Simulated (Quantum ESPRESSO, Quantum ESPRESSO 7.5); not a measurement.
**Shifting the vacuum level of C(111) by surface groups**

Aim: how each group bound to the top atoms of C(111) shifts the vacuum level against a hydrogen-covered face.

Program: Quantum ESPRESSO 7.5. Level of theory: plane-wave DFT, PBE, GBRV ultrasoft pseudopotentials. Results are calculated unless marked as measured.

Most raw output is cut from this account.

**1. The starting structure**

The cell holds 12 atoms: 2 H and 10 C. Cell: a = 2.524 Å, b = 2.524 Å, c = 26.960 Å, α = 90.0°, β = 90.0°, γ = 120.0°. It derives from C. Vacuum lies along c.

Structure file:

```cif
data_structure
_symmetry_space_group_name_H-M 'P 1'
_symmetry_Int_Tables_number 1
_cell_length_a 2.5244
_cell_length_b 2.5244
_cell_length_c 26.9598
_cell_angle_alpha 90.000
_cell_angle_beta 90.000
_cell_angle_gamma 120.000
_cell_volume 148.78
loop_
_atom_site_label
_atom_site_type_symbol
_atom_site_fract_x
_atom_site_fract_y
_atom_site_fract_z
_atom_site_occupancy
H1 H 0.00000 0.00000 0.79674 1
C2 C 0.00000 0.00000 0.83754 1
C3 C 0.33333 0.66667 0.85665 1
C4 C 0.33333 0.66667 0.91399 1
C5 C 0.66667 0.33333 0.93310 1
C6 C 0.66667 0.33333 0.99044 1
C7 C 0.00000 0.00000 0.00956 1
C8 C 0.00000 0.00000 0.06690 1
C9 C 0.33333 0.66667 0.08601 1
C10 C 0.33333 0.66667 0.14335 1
C11 C 0.66667 0.33333 0.16246 1
H12 H 0.66667 0.33333 0.20326 1
```

**2. Relaxation with pw.x, H on top**

Unlike faces make a slab polar, so all members relax under open boundaries (ESM, bc1), which keep the symmetry; one bilayer in the middle is held.

H.relax.in

```
&control
  prefix = 'H.relax'
  outdir = './out'
  pseudo_dir = './pseudo'
  nstep = 40
  forc_conv_thr = 0.001
  calculation = 'relax'
/
&system
  ibrav = 0
  nat = 12
  ntyp = 2
  ecutwfc = 40
  ecutrho = 200
  occupations = 'smearing'
  smearing = 'fd'
  degauss = 0.002
  assume_isolated = 'esm'
  esm_bc = 'bc1'
  nbnd = 25
/
&electrons
  conv_thr = 1e-07
  mixing_beta = 0.4
  electron_maxstep = 120
  mixing_mode = 'plain'
/
&ions
/
ATOMIC_SPECIES
  H   1.0080  h_pbe_v1.4.uspp.F.UPF
  C   12.0110  c_pbe_v1.2.uspp.F.UPF
CELL_PARAMETERS angstrom
  2.52437120883597 0.00000000000000 0.00000000000000
  -1.26218560441799 2.18616959543399 0.00000000000000
  0.00000000000000 0.00000000000000 26.95984695927960
ATOMIC_POSITIONS crystal
  H   0.000000000000 0.000000000000 -0.203262410499
  C   0.000000000000 0.000000000000 -0.162460991943
  C   0.333333333333 0.666666666667 -0.143347934067
  C   0.333333333333 0.666666666667 -0.086008760440
  C   0.666666666667 0.333333333333 -0.066895702565
  C   0.666666666667 0.333333333333 -0.009556528938 0 0 0
  C   0.000000000000 0.000000000000 0.009556528938 0 0 0
  C   0.000000000000 0.000000000000 0.066895702565
  C   0.333333333333 0.666666666667 0.086008760440
  C   0.333333333333 0.666666666667 0.143347934067
  C   0.666666666667 0.333333333333 0.162460991943
  H   0.666666666667 0.333333333333 0.203262410499
K_POINTS automatic
  9 9 1 0 0 0
```

Command:

```bash
OMP_NUM_THREADS=1 mpirun -n 4 pw.x -nk 4 -in H.relax.in > H.relax.out
```

Elapsed: 90 s, on 4 MPI ranks of Arm Neoverse V1, shared host; peak memory 0.36 GiB; 6 min of CPU time.

Relaxation path:

| step | energy less that of the first step (eV) | largest force (eV/Å) |
| --- | --- | --- |
| 1 | 0.0000 | 1.1922 |
| 2 | -0.0133 | 0.8265 |
| 3 | -0.0278 | 0.0809 |
| 4 | -0.0281 | 0.0331 |
| 5 | -0.0282 | 0.0226 |

The atoms that moved most (Å):

| atom | dx | dy | dz | length |
| --- | --- | --- | --- | --- |
| C2 | 0.000 | 0.000 | 0.015 | 0.015 |
| C11 | 0.000 | 0.000 | -0.015 | 0.015 |
| C10 | 0.000 | 0.000 | 0.012 | 0.012 |
| C3 | 0.000 | 0.000 | -0.012 | 0.012 |

Final coordinates:

```cif
data_structure
_symmetry_space_group_name_H-M 'P 1'
_symmetry_Int_Tables_number 1
_cell_length_a 2.5244
_cell_length_b 2.5244
_cell_length_c 26.9598
_cell_angle_alpha 90.000
_cell_angle_beta 90.000
_cell_angle_gamma 120.000
_cell_volume 148.78
loop_
_atom_site_label
_atom_site_type_symbol
_atom_site_fract_x
_atom_site_fract_y
_atom_site_fract_z
_atom_site_occupancy
H1 H 0.00000 0.00000 0.79682 1
C2 C 0.00000 0.00000 0.83811 1
C3 C 0.33333 0.66667 0.85621 1
C4 C 0.33333 0.66667 0.91388 1
C5 C 0.66667 0.33333 0.93299 1
C6 C 0.66667 0.33333 0.99044 1
C7 C 0.00000 0.00000 0.00956 1
C8 C 0.00000 0.00000 0.06701 1
C9 C 0.33333 0.66667 0.08612 1
C10 C 0.33333 0.66667 0.14379 1
C11 C 0.66667 0.33333 0.16189 1
H12 H 0.66667 0.33333 0.20318 1
```

The relaxation lowers the energy by 2 meV an atom. On the free atoms the largest force ends at 0.023 eV/Å.

This step gave:

```
free energy                                                    : -1594.4111 eV
Fermi energy                                                   : -2.741 eV
vacuum line at the lower end of the cell, over the Fermi level : 2.741 eV
vacuum line at the upper end of the cell, over the Fermi level : 2.741 eV
```

The potential energy, planar mean oscillates, so the rows of the table below give means over windows of 2.14 Å about each position, cut where the curve ends. Its maxima inside the range that stand out by 2 % of the span (Å: eV): -3.1: -2.09, -1.0: -2.06, 1.0: -2.06, 3.1: -2.09. Its minima: -4.2: -21.2, -2.0: -20.6, 0.0: -20.7, 2.0: -20.6, 4.2: -21.2.

Electrostatic potential energy of an electron; zero at the Fermi level. The potential energy, planar mean by z; means over each step:

z (Å), potential energy, planar mean (eV) and a bar from the least value:
```
   -12.41        2.7 ##############################
   -10.27        2.7 ##############################
    -8.13        2.7 ##############################
    -5.99        0.8 ##########################
    -3.85      -11.2 #
    -1.71      -11.3 
     0.43      -11.4 
     2.57      -11.5 
     4.71       -9.6 ####
     6.85        2.4 #############################
     8.99        2.7 ##############################
    11.13        2.7 ##############################
    13.27        2.7 ##############################
```

The vacuum levels are read from the outermost 0.7 Å of the cell on either side.

**3. Ground state, H on top**

A run on the relaxed atoms gives the two vacuum levels.

H.esm.in

```
&control
  prefix = 'H.esm'
  outdir = './out'
  pseudo_dir = './pseudo'
  calculation = 'scf'
  tprnfor = .true.
/
&system
  ibrav = 0
  nat = 12
  ntyp = 2
  ecutwfc = 40
  ecutrho = 200
  occupations = 'smearing'
  smearing = 'fd'
  degauss = 0.002
  assume_isolated = 'esm'
  esm_bc = 'bc1'
  nbnd = 25
/
&electrons
  conv_thr = 1e-08
  mixing_beta = 0.4
  electron_maxstep = 120
  mixing_mode = 'plain'
/
ATOMIC_SPECIES
  H   1.0080  h_pbe_v1.4.uspp.F.UPF
  C   12.0110  c_pbe_v1.2.uspp.F.UPF
CELL_PARAMETERS angstrom
  2.52437120883597 0.00000000000000 0.00000000000000
  -1.26218560441799 2.18616959543399 0.00000000000000
  0.00000000000000 0.00000000000000 26.95984695927960
ATOMIC_POSITIONS crystal
  H   0.000000000000 0.000000000000 -0.203180100600
  C   0.000000000000 0.000000000000 -0.161886267700
  C   0.333333333300 0.666666666700 -0.143786353400
  C   0.333333333300 0.666666666700 -0.086115238700
  C   0.666666666700 0.333333333300 -0.067011508400
  C   0.666666666700 0.333333333300 -0.009556528900
  C   0.000000000000 0.000000000000 0.009556528900
  C   0.000000000000 0.000000000000 0.067011508400
  C   0.333333333300 0.666666666700 0.086115238700
  C   0.333333333300 0.666666666700 0.143786353400
  C   0.666666666700 0.333333333300 0.161886267700
  H   0.666666666700 0.333333333300 0.203180100600
K_POINTS automatic
  9 9 1 0 0 0
```

Command:

```bash
OMP_NUM_THREADS=1 mpirun -n 4 pw.x -nk 4 -in H.esm.in > H.esm.out
```

The job ended after 29 s (4 MPI ranks; peak memory 0.34 GiB).

This step gave:

| Item | Value |
| --- | --- |
| Fermi energy | -2.740 eV |
| valence top, on the run's zero | -3.619 eV |
| conduction bottom, on the run's zero | -0.8735 eV |
| gap by band count | 2.746 eV |
| vacuum line at the lower end of the cell, over the valence top | 3.619 eV |
| vacuum line at the upper end of the cell, over the valence top | 3.619 eV |

Inside the slab this potential holds the local part of the pseudopotentials, which can be repulsive at the nuclei; only its value in the vacuum has a meaning of its own.

**4. Relaxing the ions, F on top**

System of this step: C(111), 5 bilayers, H below, F above. The cell holds 12 atoms: 1 H, 10 C and 1 F. Cell: a = 2.524 Å, b = 2.524 Å, c = 27.240 Å, α = 90.0°, β = 90.0°, γ = 120.0°. It derives from C. Vacuum lies along c.

F.relax.in

```
&control
  prefix = 'F.relax'
  outdir = './out'
  pseudo_dir = './pseudo'
  nstep = 40
  forc_conv_thr = 0.001
  calculation = 'relax'
/
&system
  ibrav = 0
  nat = 12
  ntyp = 3
  ecutwfc = 40
  ecutrho = 200
  occupations = 'smearing'
  smearing = 'fd'
  degauss = 0.002
  assume_isolated = 'esm'
  esm_bc = 'bc1'
  nbnd = 28
/
&electrons
  conv_thr = 1e-07
  mixing_beta = 0.4
  electron_maxstep = 120
  mixing_mode = 'plain'
/
&ions
/
ATOMIC_SPECIES
  H   1.0080  h_pbe_v1.4.uspp.F.UPF
  C   12.0110  c_pbe_v1.2.uspp.F.UPF
  F   18.9984  f_pbe_v1.4.uspp.F.UPF
CELL_PARAMETERS angstrom
  2.52437120883597 0.00000000000000 0.00000000000000
  -1.26218560441799 2.18616959543399 0.00000000000000
  0.00000000000000 0.00000000000000 27.23984695927960
ATOMIC_POSITIONS crystal
  H   0.000000000000 0.000000000000 -0.206312593754
  C   0.000000000000 0.000000000000 -0.165930575396
  C   0.333333333333 0.666666666667 -0.147013981774
  C   0.333333333333 0.666666666667 -0.090264200908
  C   0.666666666667 0.333333333333 -0.071347607286
  C   0.666666666667 0.333333333333 -0.014597826420 0 0 0
  C   0.000000000000 0.000000000000 0.004318767202 0 0 0
  C   0.000000000000 0.000000000000 0.061068548067
  C   0.333333333333 0.666666666667 0.079985141689
  C   0.333333333333 0.666666666667 0.136734922555
  C   0.666666666667 0.333333333333 0.155651516177
  F   0.666666666667 0.333333333333 0.206312593754
K_POINTS automatic
  9 9 1 0 0 0
```

Command:

```bash
OMP_NUM_THREADS=1 mpirun -n 4 pw.x -nk 4 -in F.relax.in > F.relax.out
```

Elapsed: 51 s, on 4 MPI ranks; peak memory 0.36 GiB.

Step by step:

| step | energy less that of the first step (eV) | largest force (eV/Å) |
| --- | --- | --- |
| 1 | 0.0000 | 1.1872 |
| 2 | -0.0092 | 0.8221 |
| 3 | -0.0167 | 0.0741 |
| 4 | -0.0169 | 0.0331 |
| 5 | -0.0169 | 0.0221 |

The atoms that moved most (Å):

| atom | dx | dy | dz | length |
| --- | --- | --- | --- | --- |
| C2 | 0.000 | 0.000 | 0.015 | 0.015 |
| C3 | 0.000 | 0.000 | -0.012 | 0.012 |
| C10 | 0.000 | 0.000 | 0.008 | 0.008 |
| F12 | 0.000 | 0.000 | -0.006 | 0.006 |

Final coordinates:

```cif
data_structure
_symmetry_space_group_name_H-M 'P 1'
_symmetry_Int_Tables_number 1
_cell_length_a 2.5244
_cell_length_b 2.5244
_cell_length_c 27.2398
_cell_angle_alpha 90.000
_cell_angle_beta 90.000
_cell_angle_gamma 120.000
_cell_volume 150.33
loop_
_atom_site_label
_atom_site_type_symbol
_atom_site_fract_x
_atom_site_fract_y
_atom_site_fract_z
_atom_site_occupancy
H1 H 0.00000 0.00000 0.79377 1
C2 C 0.00000 0.00000 0.83464 1
C3 C 0.33333 0.66667 0.85255 1
C4 C 0.33333 0.66667 0.90963 1
C5 C 0.66667 0.33333 0.92854 1
C6 C 0.66667 0.33333 0.98540 1
C7 C 0.00000 0.00000 0.00432 1
C8 C 0.00000 0.00000 0.06112 1
C9 C 0.33333 0.66667 0.08004 1
C10 C 0.33333 0.66667 0.13704 1
C11 C 0.66667 0.33333 0.15555 1
F12 F 0.66667 0.33333 0.20609 1
```

The relaxation lowers the energy by 1 meV an atom. On the free atoms the largest force ends at 0.022 eV/Å.

Numbers from this step:

| Quantity | Value |
| --- | --- |
| free energy | -2239.2501 eV |
| Fermi energy | -3.909 eV |
| vacuum line at the lower end of the cell, over the Fermi level | 1.546 eV |
| vacuum line at the upper end of the cell, over the Fermi level | 6.271 eV |

The potential energy, planar mean oscillates, so the rows of the table below give means over windows of 2.04 Å about each position, cut where the curve ends. Its maxima inside the range that stand out by 2 % of the span (Å: eV): -3.3: -3.31, -1.1: -3.28, 0.9: -3.26, 3.0: -3.22, 5.0: -2.11. Its minima: -4.3: -22.3, -2.2: -21.8, -0.1: -21.9, 1.9: -21.9, 4.0: -22.0, 5.6: -8.39.

Electrostatic potential energy of an electron; zero at the Fermi level. Potential energy, planar mean against z; means over each step:

z (Å), potential energy, planar mean (eV) and a bar from the least value:
```
   -12.60        1.5 #######################
   -10.56        1.5 #######################
    -8.52        1.5 #######################
    -6.48        0.4 #####################
    -4.44      -12.4 #
    -2.40      -12.7 
    -0.36      -12.8 
     1.68      -12.8 
     3.72      -12.7 
     5.76       -1.3 ##################
     7.80        6.2 ##############################
     9.84        6.3 ##############################
    11.88        6.3 ##############################
```

**5. SCF with pw.x, F on top**

F.esm.in

```
&control
  prefix = 'F.esm'
  outdir = './out'
  pseudo_dir = './pseudo'
  calculation = 'scf'
  tprnfor = .true.
/
&system
  ibrav = 0
  nat = 12
  ntyp = 3
  ecutwfc = 40
  ecutrho = 200
  occupations = 'smearing'
  smearing = 'fd'
  degauss = 0.002
  assume_isolated = 'esm'
  esm_bc = 'bc1'
  nbnd = 28
/
&electrons
  conv_thr = 1e-08
  mixing_beta = 0.4
  electron_maxstep = 120
  mixing_mode = 'plain'
/
ATOMIC_SPECIES
  H   1.0080  h_pbe_v1.4.uspp.F.UPF
  C   12.0110  c_pbe_v1.2.uspp.F.UPF
  F   18.9984  f_pbe_v1.4.uspp.F.UPF
CELL_PARAMETERS angstrom
  2.52437120883597 0.00000000000000 0.00000000000000
  -1.26218560441799 2.18616959543399 0.00000000000000
  0.00000000000000 0.00000000000000 27.23984695927960
ATOMIC_POSITIONS crystal
  H   0.000000000000 0.000000000000 -0.206163415600
  C   0.000000000000 0.000000000000 -0.165291562900
  C   0.333333333300 0.666666666700 -0.147375849200
  C   0.333333333300 0.666666666700 -0.090297002000
  C   0.666666666700 0.333333333300 -0.071387488500
  C   0.666666666700 0.333333333300 -0.014526922400
  C   0.000000000000 0.000000000000 0.004389671200
  C   0.000000000000 0.000000000000 0.061186327400
  C   0.333333333300 0.666666666700 0.080113809000
  C   0.333333333300 0.666666666700 0.137106404500
  C   0.666666666700 0.333333333300 0.155618538300
  F   0.666666666700 0.333333333300 0.206163415600
K_POINTS automatic
  9 9 1 0 0 0
```

Command:

```bash
OMP_NUM_THREADS=1 mpirun -n 4 pw.x -nk 4 -in F.esm.in > F.esm.out
```

The job ended after 22 s (4 MPI ranks; peak memory 0.36 GiB).

Read from the output:

| Property | Result |
| --- | --- |
| Fermi energy | -3.908 eV |
| valence top, on the run's zero | -5.699 eV |
| conduction bottom, on the run's zero | -3.192 eV |
| gap by band count | 2.507 eV |
| vacuum line at the lower end of the cell, over the valence top | 3.338 eV |
| vacuum line at the upper end of the cell, over the valence top | 8.061 eV |

Inside the slab this potential holds the local part of the pseudopotentials, which can be repulsive at the nuclei; only its value in the vacuum has a meaning of its own.

**6. Relaxation with pw.x, Cl on top**

System of this step: C(111), 5 bilayers, H below, Cl above. The cell holds 12 atoms: 1 H, 10 C and 1 Cl. Its edges and angles: a = 2.524 Å, b = 2.524 Å, c = 27.630 Å, α = 90.0°, β = 90.0°, γ = 120.0°. It derives from C. Vacuum lies along c.

Cl.relax.in

```
&control
  prefix = 'Cl.relax'
  outdir = './out'
  pseudo_dir = './pseudo'
  nstep = 40
  forc_conv_thr = 0.001
  calculation = 'relax'
/
&system
  ibrav = 0
  nat = 12
  ntyp = 3
  ecutwfc = 40
  ecutrho = 200
  occupations = 'smearing'
  smearing = 'fd'
  degauss = 0.002
  assume_isolated = 'esm'
  esm_bc = 'bc1'
  nbnd = 28
/
&electrons
  conv_thr = 1e-07
  mixing_beta = 0.4
  electron_maxstep = 120
  mixing_mode = 'plain'
/
&ions
/
ATOMIC_SPECIES
  H   1.0080  h_pbe_v1.4.uspp.F.UPF
  C   12.0110  c_pbe_v1.2.uspp.F.UPF
  Cl  35.4500  cl_pbe_v1.4.uspp.F.UPF
CELL_PARAMETERS angstrom
  2.52437120883597 0.00000000000000 0.00000000000000
  -1.26218560441799 2.18616959543399 0.00000000000000
  0.00000000000000 0.00000000000000 27.62984695927960
ATOMIC_POSITIONS crystal
  H   0.000000000000 0.000000000000 -0.210458041560
  C   0.000000000000 0.000000000000 -0.170646022274
  C   0.333333333333 0.666666666667 -0.151996439596
  C   0.333333333333 0.666666666667 -0.096047691561
  C   0.666666666667 0.333333333333 -0.077398108883
  C   0.666666666667 0.333333333333 -0.021449360849 0 0 0
  C   0.000000000000 0.000000000000 -0.002799778171 0 0 0
  C   0.000000000000 0.000000000000 0.053148969864
  C   0.333333333333 0.666666666667 0.071798552542
  C   0.333333333333 0.666666666667 0.127747300576
  C   0.666666666667 0.333333333333 0.146396883255
  Cl  0.666666666667 0.333333333333 0.210458041560
K_POINTS automatic
  9 9 1 0 0 0
```

Command:

```bash
OMP_NUM_THREADS=1 mpirun -n 4 pw.x -nk 4 -in Cl.relax.in > Cl.relax.out
```

The job ended after 1.7 min (4 MPI ranks; peak memory 0.43 GiB).

The steps of the relaxation:

| step | energy less that of the first step (eV) | largest force (eV/Å) |
| --- | --- | --- |
| 1 | 0.0000 | 1.1435 |
| 2 | -0.0100 | 0.8009 |
| 3 | -0.0173 | 0.0701 |
| 4 | -0.0176 | 0.0315 |
| 5 | -0.0177 | 0.0227 |

The atoms that moved most (Å):

| atom | dx | dy | dz | length |
| --- | --- | --- | --- | --- |
| C2 | 0.000 | 0.000 | 0.015 | 0.015 |
| C3 | 0.000 | 0.000 | -0.012 | 0.012 |
| C10 | 0.000 | 0.000 | 0.011 | 0.011 |
| Cl12 | 0.000 | 0.000 | -0.007 | 0.007 |

The relaxation lowers the energy by 1 meV an atom. On the free atoms the largest force ends at 0.023 eV/Å.

This step gave:

| Quantity | Value |
| --- | --- |
| free energy | -2028.4385 eV |
| energy at zero smearing | -2028.4379 eV |
| Fermi energy | -1.817 eV |
| vacuum line at the lower end of the cell, over the Fermi level | 1.542 eV |
| vacuum line at the upper end of the cell, over the Fermi level | 2.092 eV |

The potential energy, planar mean oscillates, so the rows of the table below give means over windows of 2.07 Å about each position, cut where the curve ends. Its maxima inside the range that stand out by 2 % of the span (Å: eV): -3.5: -4.40, -1.4: -4.62, 0.7: -4.84, 2.8: -4.99, 4.8: -4.06. Its minima: -4.5: -23.4, -2.4: -23.1, -0.3: -23.4, 1.7: -23.6, 3.8: -24.1, 5.8: -28.4.

Electrostatic potential energy of an electron; zero at the Fermi level. Potential energy, planar mean against z; means over each step:

z (Å), potential energy, planar mean (eV) and a bar from the least value:
```
   -12.78        1.5 #############################
   -10.71        1.5 #############################
    -8.63        1.3 #############################
    -6.56       -0.6 #########################
    -4.49      -13.5 ##
    -2.42      -13.9 #
    -0.35      -14.2 
     1.72      -14.3 
     3.79      -14.4 
     5.86      -13.1 ##
     7.93        1.7 #############################
    10.00        2.1 ##############################
    12.07        2.1 ##############################
```

**7. Ground state, Cl on top**

Cl.esm.in

```
&control
  prefix = 'Cl.esm'
  outdir = './out'
  pseudo_dir = './pseudo'
  calculation = 'scf'
  tprnfor = .true.
/
&system
  ibrav = 0
  nat = 12
  ntyp = 3
  ecutwfc = 40
  ecutrho = 200
  occupations = 'smearing'
  smearing = 'fd'
  degauss = 0.002
  assume_isolated = 'esm'
  esm_bc = 'bc1'
  nbnd = 28
/
&electrons
  conv_thr = 1e-08
  mixing_beta = 0.4
  electron_maxstep = 120
  mixing_mode = 'plain'
/
ATOMIC_SPECIES
  H   1.0080  h_pbe_v1.4.uspp.F.UPF
  C   12.0110  c_pbe_v1.2.uspp.F.UPF
  Cl  35.4500  cl_pbe_v1.4.uspp.F.UPF
CELL_PARAMETERS angstrom
  2.52437120883597 0.00000000000000 0.00000000000000
  -1.26218560441799 2.18616959543399 0.00000000000000
  0.00000000000000 0.00000000000000 27.62984695927960
ATOMIC_POSITIONS crystal
  H   0.000000000000 0.000000000000 -0.210283868800
  C   0.000000000000 0.000000000000 -0.170029619400
  C   0.333333333300 0.666666666700 -0.152340211300
  C   0.333333333300 0.666666666700 -0.096077940800
  C   0.666666666700 0.333333333300 -0.077430858800
  C   0.666666666700 0.333333333300 -0.021369602700
  C   0.000000000000 0.000000000000 -0.002720020100
  C   0.000000000000 0.000000000000 0.053313603400
  C   0.333333333300 0.666666666700 0.071932298800
  C   0.333333333300 0.666666666700 0.128207818700
  C   0.666666666700 0.333333333300 0.146304609400
  Cl  0.666666666700 0.333333333300 0.210283868800
K_POINTS automatic
  9 9 1 0 0 0
```

Command:

```bash
OMP_NUM_THREADS=1 mpirun -n 4 pw.x -nk 4 -in Cl.esm.in > Cl.esm.out
```

Wall time 96 s (4 MPI ranks); peak memory 0.5 GiB; 6.4 min of CPU time.

This step gave:

| Item | Value |
| --- | --- |
| valence top, on the run's zero | -1.841 eV |
| conduction bottom, on the run's zero | -1.730 eV |
| gap by band count | 0.1112 eV |
| vacuum line at the lower end of the cell, over the valence top | 1.564 eV |
| vacuum line at the upper end of the cell, over the valence top | 2.118 eV |

Inside the slab this potential holds the local part of the pseudopotentials, which can be repulsive at the nuclei; only its value in the vacuum has a meaning of its own.

(Continued in part 2 of 2.)

[Logs are printed without paths, hosts, clocks, repeated set-up lines and the standing remarks that a program may print on its own settings, such as how far it seeks lower states.]

[Hosts, paths, dates, database ids (printed as entryN), source tags and the programs' standing remarks are cut or masked in the printed files.]

[Maps of the electrostatic potential energy from the unnamed code leave out the sawtooth potential of an applied field or a dipole correction, so their vacuum need not be flat; planar profiles and work functions include it.]
